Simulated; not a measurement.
# Scatterers in a linear Cu chain, part 2 of 6

Aim: how strongly do single defects scatter electrons in this chain?

DFT PBEsol, plane waves, PAW; relaxation of a chain's period (the session's first sound run).

So far. Step 2 (The relaxed wire): The cell's length comes to 2.255 Å with no moment.

## 3. The perfect wire

This step: DFT PBEsol, plane waves, PAW; channels and complex bands of a perfect chain.

At the relaxed period the Bloch states of the perfect chain are found at each energy: those that move forward count the open channels, and those that decay describe how a disturbance dies away inside the wire itself. An energy step of 0.035 eV is under the 0.039 eV that the program asks for its thermal average at 300 K.

The input, input.yaml:

```yaml
crystal:
  lattice:
    - [7.5, 0.0, 0.0]
    - [0.0, 7.5, 0.0]
    - [0.0, 0.0, 2.2552922288]
  atoms:
    - { symbol: Cu, position: [0.5, 0.5, 0.0] }
kpoints:
  mp_grid: { grid: [1, 1, 36] }
scf:
  occupations: { method: fermi_dirac, width: 0.05 }
hamiltonian:
  xc: pbesol
output:
  transmission:
    e_range: [-2, 2]
    de: 0.035
    kmesh: [1, 1]
    reduced_basis: true
    leads: [[0, 0]]
```

Started as:

```
$ dft run input.yaml --threads 4 --pin off --max-ram 8192MiB --backend cpu --events-out ev --progress --plain --runs-dir out
```

Numbers of over 12 decimals in the logs are rounded to 6 here.

Log:

```text
[...]
Crystal: 1 atoms, lattice volume = 126.860 Å³
Basis set: ecut = 420 eV, 2479 PW (Γ)
Bands: 14, of which v1, the nominal top of the filled ones, is band 10 counted from 1 (9 counted from 0)
Symmetry: 16 space group operations
[...]
k-points: 19 of 36
[...]
SCF iter   1: F=—  HF=-6586.388956 eV  |F-HF|=—  |Δ(HF+E_count)|=         —  Δρ=3.75e-3  dr2=8.49e-3  ethr=1.77e-3  ⟨swp⟩=5.2  Hψ=1497  notcnv=0
[...]
SCF iter   7: F=-6586.390820 eV  HF=-6586.390820 eV  |F-HF|=2.93e-9  |Δ(HF+E_count)|=   2.99e-8  Δρ=1.40e-6  dr2=1.34e-9  ethr=5.26e-10  ⟨swp⟩=4.6  Hψ=800  notcnv=0
SCF 1 converged in 7 iterations: F = -6586.390820 eV  dr2 = 1.34e-9
[...]
transmission: 3 of 18 steps passed
transmission: 6 of 18 steps passed
[...]
transmission: 18 of 18 steps passed
SCF converged after 7 iterations
Free energy (F): -6586.390820 eV
[...]
Internal energy: -6586.376601 eV  (E = F + TS)
E sigma→0 (E₀):  -6586.383711 eV
Entropy (-TS):   -0.014220 eV (-14.220 meV/atom)
Fermi energy:    -3.290405 eV
[...]
--- Band table (eV; the first three rows and the last of 19) ---
  k-point 0: bands = [... 6 lower, -4.2230, -4.2205, -3.3652, -3.3652, -0.2037, -0.2037, 1.5849, 2.9176]
  k-point 1: bands = [... 6 lower, -4.2198, -4.2173, -3.3875, -3.3875, -0.1681, -0.1681, 1.6067, 2.9397]
  k-point 2: bands = [... 6 lower, -4.2104, -4.2080, -3.4518, -3.4518, -0.0637, -0.0637, 1.6722, 3.0061]
  k-point 18: bands = [... 6 lower, -3.8088, -3.8083, -3.4271, 0.8687, 3.9496, 6.9543, 6.9543, 8.6377]
--- Transmission ---
  basis      : 497 plane waves across, 3 finite elements along
  points     : 1, standing for a mesh of 1 x 1
  filling    : by the input's occupations and mesh, since the crystals that have channels conduct as metals do. If one of these is a semiconductor, that mesh has misplaced its level
  energies   : 115 from -2.000000 to 1.990000 eV about the Fermi level, 0.035000 eV apart; the leads are filled to 0.000000 eV, and channels, transmission and decay are at -0.005000 eV
  crystal 0  : Cu1, at the sites [0, 0], period 2.2553 Å: whole cells are its period
    offset         : up to 0.0000 Å between an atom of the period and one for which it stands
    filled         : 47.9 meV over the level at which it is neutral
    channels       : 1.000000e0 a spin
    conductance    : 1.5287e14 S/m² at 300 K; may be off by some 0.0 % by where its bands' edges are placed, 39.9 % from the distance to neutral
```

It took 6.2 s on 4 threads of Arm Neoverse V2, shared host; peak memory 0.42 GiB; 20 s of CPU time.

This step gave:

* energy at zero smearing: -6586.3837 eV
* channels at the energy nearest the Fermi level, one spin: 1
* conductance of the lead as this run defines it: 1.110 G₀
* band gap: 0 eV

The open channels of the lead, one spin by energy, zero at the Fermi level:

energy (eV), open channels of the lead, one spin and a bar from the least value:
```
    -2.00       1.00 
    -1.90       1.00 
    -1.79       3.00 ############
    -1.69       3.00 ############
    -1.58       3.00 ############
    -1.48       3.00 ############
    -1.37       3.00 ############
    -1.23       3.00 ############
    -1.12       4.00 ##################
    -1.02       4.00 ##################
    -0.92       6.00 ##############################
    -0.81       6.00 ##############################
    -0.70       6.00 ##############################
    -0.60       6.00 ##############################
    -0.49       4.00 ##################
    -0.39       4.00 ##################
    -0.28       4.00 ##################
    -0.18       4.00 ##################
    -0.07       3.00 ############
    -0.01       1.00 
     0.07       1.00 
     0.17       1.00 
     0.28       1.00 
     0.38       1.00 
     0.48       1.00 
     0.59       1.00 
     0.69       1.00 
     0.80       1.00 
     0.91       1.00 
     1.01       1.00 
     1.11       1.00 
     1.22       1.00 
     1.36       1.00 
     1.47       1.00 
     1.57       1.00 
     1.68       1.00 
     1.78       1.00 
     1.89       1.00 
     1.99       1.00
```

The slowest values at each energy, most degenerate partners merged, listed up to 1.5 1/Å. Im kz of the slowest decaying states against energy, zero at the Fermi level:

```tsv
energy (eV)	decay 1 (Å⁻¹)	decay 2 (Å⁻¹)	decay 3 (Å⁻¹)	decay 4 (Å⁻¹)
-2.000	0.270	0.649	1.10	1.11
-1.790	0.567	1.02	1.03	1.35
-1.615	0.485	0.939	0.946	1.33
-1.405	0.357	0.817	0.824	1.32
-1.195	0.127	0.643	0.649	1.30
-0.985	0.308	0.316	1.28	1.28
-0.810	1.26	1.27	1.42	-
-0.600	1.24	1.25	1.39	-
-0.390	0.473	0.474	1.21	1.23
-0.215	0.692	0.692	1.19	1.22
-0.005	0.134	0.237	0.856	0.856
0.205	0.254	0.380	0.975	0.975
0.415	0.319	0.478	1.07	1.07
0.590	0.355	0.544	1.09	1.13
0.800	0.384	0.610	1.06	1.15
1.010	0.401	0.667	1.04	1.14
1.185	0.409	0.708	1.01	1.13
1.395	0.410	0.753	0.983	1.11
1.605	0.405	0.792	0.953	1.10
1.815	0.392	0.828	0.921	1.09
```

By hand: the program gives 1.5287 × 10^14 S/m² over the cell's cross-section of 56.25 Å² = 5.625 × 10^-19 m², so one cell conducts 8.599 × 10^-5 S. Divided by G0 = 2e²/h = 7.748 × 10^-5 S this is 1.11 G0, a resistance of 11.6 kΩ.

At the computed energy nearest the Fermi level there are 1 channel a spin, and the thermal average gives 1.11 G₀.

## 4. Relaxation of the scattering region, 15 atoms, spin none

This step: DFT PBEsol, plane waves, PAW; relaxation of a junction in a chain, ends held.

System of this step: linear Cu chain, HH set into the chain. The cell holds 15 atoms: 13 Cu and 2 H. Its edges and angles: a = 7.500 Å, b = 7.500 Å, c = 30.811 Å, α = 90.0°, β = 90.0°, γ = 90.0°. Regions: held atoms, 7 atoms (7 Cu); free atoms, 8 atoms (6 Cu and 2 H). Vacuum lies along a and b. The structure's axis is c.

8 atoms at the defect are free to relax, while 7 stay where the perfect chain has them, so that the ends still repeat as a lead.

The input, input.yaml:

```yaml
crystal:
  lattice:
    - [7.5, 0.0, 0.0]
    - [0.0, 7.5, 0.0]
    - [0.0, 0.0, 30.8105989747]
  atoms:
    - { symbol: Cu, position: [0.5, 0.5, 0.0] }
    - { symbol: Cu, position: [0.5, 0.5, 0.073198584] }
    - { symbol: Cu, position: [0.5, 0.5, 0.146397169] }
    - { symbol: Cu, position: [0.5, 0.5, 0.219595753] }
    - { symbol: Cu, position: [0.5, 0.5, 0.292794338] }
    - { symbol: Cu, position: [0.5, 0.5, 0.365992922] }
    - { symbol: Cu, position: [0.5, 0.5, 0.439191506] }
    - { symbol: Cu, position: [0.5, 0.5, 0.560808494] }
    - { symbol: Cu, position: [0.5, 0.5, 0.634007078] }
    - { symbol: Cu, position: [0.5, 0.5, 0.707205662] }
    - { symbol: Cu, position: [0.5, 0.5, 0.780404247] }
    - { symbol: Cu, position: [0.5, 0.5, 0.853602831] }
    - { symbol: Cu, position: [0.5, 0.5, 0.926801416] }
    - { symbol: H, position: [0.5, 0.5, 0.489450185] }
    - { symbol: H, position: [0.5, 0.5, 0.517038094] }
kpoints:
  mp_grid: { grid: [1, 1, 2] }
scf:
  occupations: { method: fermi_dirac, width: 0.05 }
hamiltonian:
  xc: pbesol
relax:
  constraints: [{ sites: [0, 1, 2, 3, 10, 11, 12] }]
  f_tol: 0.03
  max_steps: 40
```

Log:

```text
[...]
Crystal: 15 atoms, lattice volume = 1733.096 Å³
Basis set: ecut = 420 eV, 33935 PW (Γ), exchange–correlation on 108×108×432 points (8 copies of the dense FFT grid, shifted against one another)
Bands: 150, of which v1, the nominal top of the filled ones, is band 125 counted from 1 (124 counted from 0)
Symmetry: 8 space group operations
[...]
k-points: 2
[...]
SCF iter   1: F=—  HF=-85653.553527 eV  |F-HF|=—  |Δ(HF+E_count)|=         —  Δρ=5.73e-3  dr2=8.27e-1  ethr=1.77e-3  ⟨swp⟩=6.5  Hψ=1220  notcnv=0  defer=8
[...]
SCF iter  12: F=-85653.517988 eV  HF=-85653.517998 eV  |F-HF|=1.09e-5  |Δ(HF+E_count)|=   3.69e-6  Δρ=2.60e-5  dr2=1.51e-5  ethr=9.04e-9  ⟨swp⟩=4.0  Hψ=899  notcnv=0
SCF 1 converged in 12 iterations: F = -85653.517988 eV  dr2 = 1.51e-5
[...]
relax step   1: F+E_penalty+E_count = -85653.51798750 eV  Δ(F+E_penalty+E_count) = +0.000e0 eV  max|allowed force component| = 3.102e0 eV/Å  Δτ_max = 0.0000 Å  (12 SCF iters, dr2 threshold 2.25e-5 eV, accepted)
[...]
SCF iter   6: F=-85653.701490 eV  HF=-85653.701560 eV  |F-HF|=7.07e-5  |Δ(HF+E_count)|=   6.20e-6  Δρ=6.22e-5  dr2=8.51e-5  ethr=4.02e-8  ⟨swp⟩=3.0  Hψ=999  notcnv=0
SCF 2 converged in 6 iterations: F = -85653.701490 eV  dr2 = 8.51e-5
[...]
relax step   2: F+E_penalty+E_count = -85653.70148956 eV  Δ(F+E_penalty+E_count) = -1.835e-1 eV  max|allowed force component| = 1.769e0 eV/Å  Δτ_max = 0.0556 Å  (6 SCF iters, dr2 threshold 1.00e-4 eV, accepted)
SCF iter   1: F=—  HF=-85653.821214 eV  |F-HF|=—  |Δ(HF+E_count)|=         —  Δρ=1.63e-3  dr2=3.28e-2  ethr=1.40e-4  ⟨swp⟩=5.0  Hψ=861  notcnv=0  defer=31
[...]
SCF iter   7: F=-85653.812227 eV  HF=-85653.812258 eV  |F-HF|=3.16e-5  |Δ(HF+E_count)|=   2.32e-5  Δρ=5.14e-5  dr2=5.66e-5  ethr=4.02e-8  ⟨swp⟩=2.5  Hψ=864  notcnv=0
SCF 3 converged in 7 iterations: F = -85653.812227 eV  dr2 = 5.66e-5
[...]
relax step   3: F+E_penalty+E_count = -85653.81222680 eV  Δ(F+E_penalty+E_count) = -1.107e-1 eV  max|allowed force component| = 5.185e-1 eV/Å  Δτ_max = 0.0577 Å  (7 SCF iters, dr2 threshold 1.00e-4 eV, accepted)
[...]
relax step   4: F+E_penalty+E_count = -85653.82449827 eV  Δ(F+E_penalty+E_count) = -1.227e-2 eV  max|allowed force component| = 1.260e-2 eV/Å  Δτ_max = 0.0286 Å  (8 SCF iters, dr2 threshold 2.31e-5 eV, accepted)
[...]
SCF iter   6: F=-85653.824504 eV  HF=-85653.824504 eV  |F-HF|=4.06e-8  |Δ(HF+E_count)|=   5.22e-8  Δρ=2.03e-6  dr2=8.20e-8  ethr=4.02e-11  ⟨swp⟩=3.0  Hψ=1033  notcnv=0
SCF 5 converged in 6 iterations: F = -85653.824504 eV  dr2 = 8.20e-8
relax step   5: F+E_penalty+E_count = -85653.82450408 eV  Δ(F+E_penalty+E_count) = -5.809e-6 eV  max|allowed force component| = 1.239e-2 eV/Å  Δτ_max = 0.0000 Å  (6 SCF iters, accepted)
SCF converged after 6 iterations
Free energy (F): -85653.824504 eV
[...]
Internal energy: -85653.653078 eV  (E = F + TS)
E sigma→0 (E₀):  -85653.738791 eV
Entropy (-TS):   -0.171427 eV (-11.428 meV/atom)
Fermi energy:    -3.283805 eV
[...]
--- Forces (eV/Å), atoms counted from 1 ---
  atom   1  Cu     0.00000000     0.00000000    -0.00000244
  atom   2  Cu     0.00000000     0.00000000     0.02851599
  atom   3  Cu    -0.00000000     0.00000000    -0.06961631
  atom   4  Cu    -0.00000000     0.00000000    -0.27960718
  atom   5  Cu    -0.00000000     0.00000000     0.00155894
  atom   6  Cu     0.00000000     0.00000000     0.00648698
  atom   7  Cu     0.00000000     0.00000000    -0.01238823
  atom   8  Cu     0.00000000     0.00000000     0.01154981
  atom   9  Cu     0.00000000     0.00000000    -0.01008801
  atom  10  Cu     0.00000000     0.00000000     0.00632277
  atom  11  Cu    -0.00000000     0.00000000     0.28112824
  atom  12  Cu    -0.00000000     0.00000000     0.06964738
  atom  13  Cu     0.00000000     0.00000000    -0.02851621
  atom  14  H      0.00000000     0.00000000     0.00682723
  atom  15  H      0.00000000     0.00000000    -0.01183184
  max |Σ_I F_I| component: 1.29e-5 eV/Å
--- Relaxed structure (5 steps of the walk, 5 accepted, 0 SCFs on fresh bases) ---
  F+E_penalty+E_count = -85653.82450408 eV   max|allowed force component| = 1.239e-2 eV/Å
  atoms:
    - { symbol: Cu, position: [0.5, 0.5, 0.0] }
    - { symbol: Cu, position: [0.5, 0.5, 0.073198584] }
    - { symbol: Cu, position: [0.5, 0.5, 0.146397169] }
    - { symbol: Cu, position: [0.5, 0.5, 0.219595753] }
    - { symbol: Cu, position: [0.5, 0.5, 0.291107] }
    - { symbol: Cu, position: [0.5, 0.5, 0.363315] }
    - { symbol: Cu, position: [0.5, 0.5, 0.434976] }
    - { symbol: Cu, position: [0.5, 0.5, 0.565092] }
    - { symbol: Cu, position: [0.5, 0.5, 0.636733] }
    - { symbol: Cu, position: [0.5, 0.5, 0.708899] }
    - { symbol: Cu, position: [0.5, 0.5, 0.780404247] }
    - { symbol: Cu, position: [0.5, 0.5, 0.853602831] }
    - { symbol: Cu, position: [0.5, 0.5, 0.926801416] }
    - { symbol: H, position: [0.5, 0.5, 0.486017] }
    - { symbol: H, position: [0.5, 0.5, 0.514075] }
```

Wall time 31 s (4 threads); peak memory 2.5 GiB.

Relaxation path:

```tsv
step	energy less that of the first step (eV)	largest force component (eV/Å)
1	0.0000	3.1023
2	-0.1835	1.7693
3	-0.2942	0.5185
4	-0.3065	0.0126
5	-0.3065	0.0124
```

Forces are held to the 8 operations that the run works with; a distortion that breaks them can't arise in this run.

The atoms that moved most (Å):

```tsv
atom	dx	dy	dz	length
Cu8	0.000	0.000	0.132	0.132
Cu7	0.000	0.000	-0.130	0.130
H14	0.000	0.000	-0.106	0.106
H15	0.000	0.000	-0.091	0.091
Cu9	0.000	0.000	0.084	0.084
Cu6	0.000	0.000	-0.083	0.083
Cu10	0.000	0.000	0.052	0.052
Cu5	0.000	0.000	-0.052	0.052
```

Numbers from this step:

```yaml
energy_at_zero_smearing: -85653.7388 eV
```

The largest force component on a free atom ends at 0.012 eV/Å, under the limit of 0.03. The first H ends nearest to Cu at 1.57 Å.

[end of part 2 of 6]

[Logs are printed without paths, hosts, clocks, repeated set-up lines and the standing remarks that a program may print on its own settings, such as how far it seeks lower states.]

[Hosts, paths, dates, database ids (printed as entryN), source tags and the programs' standing remarks are cut or masked in the printed files.]
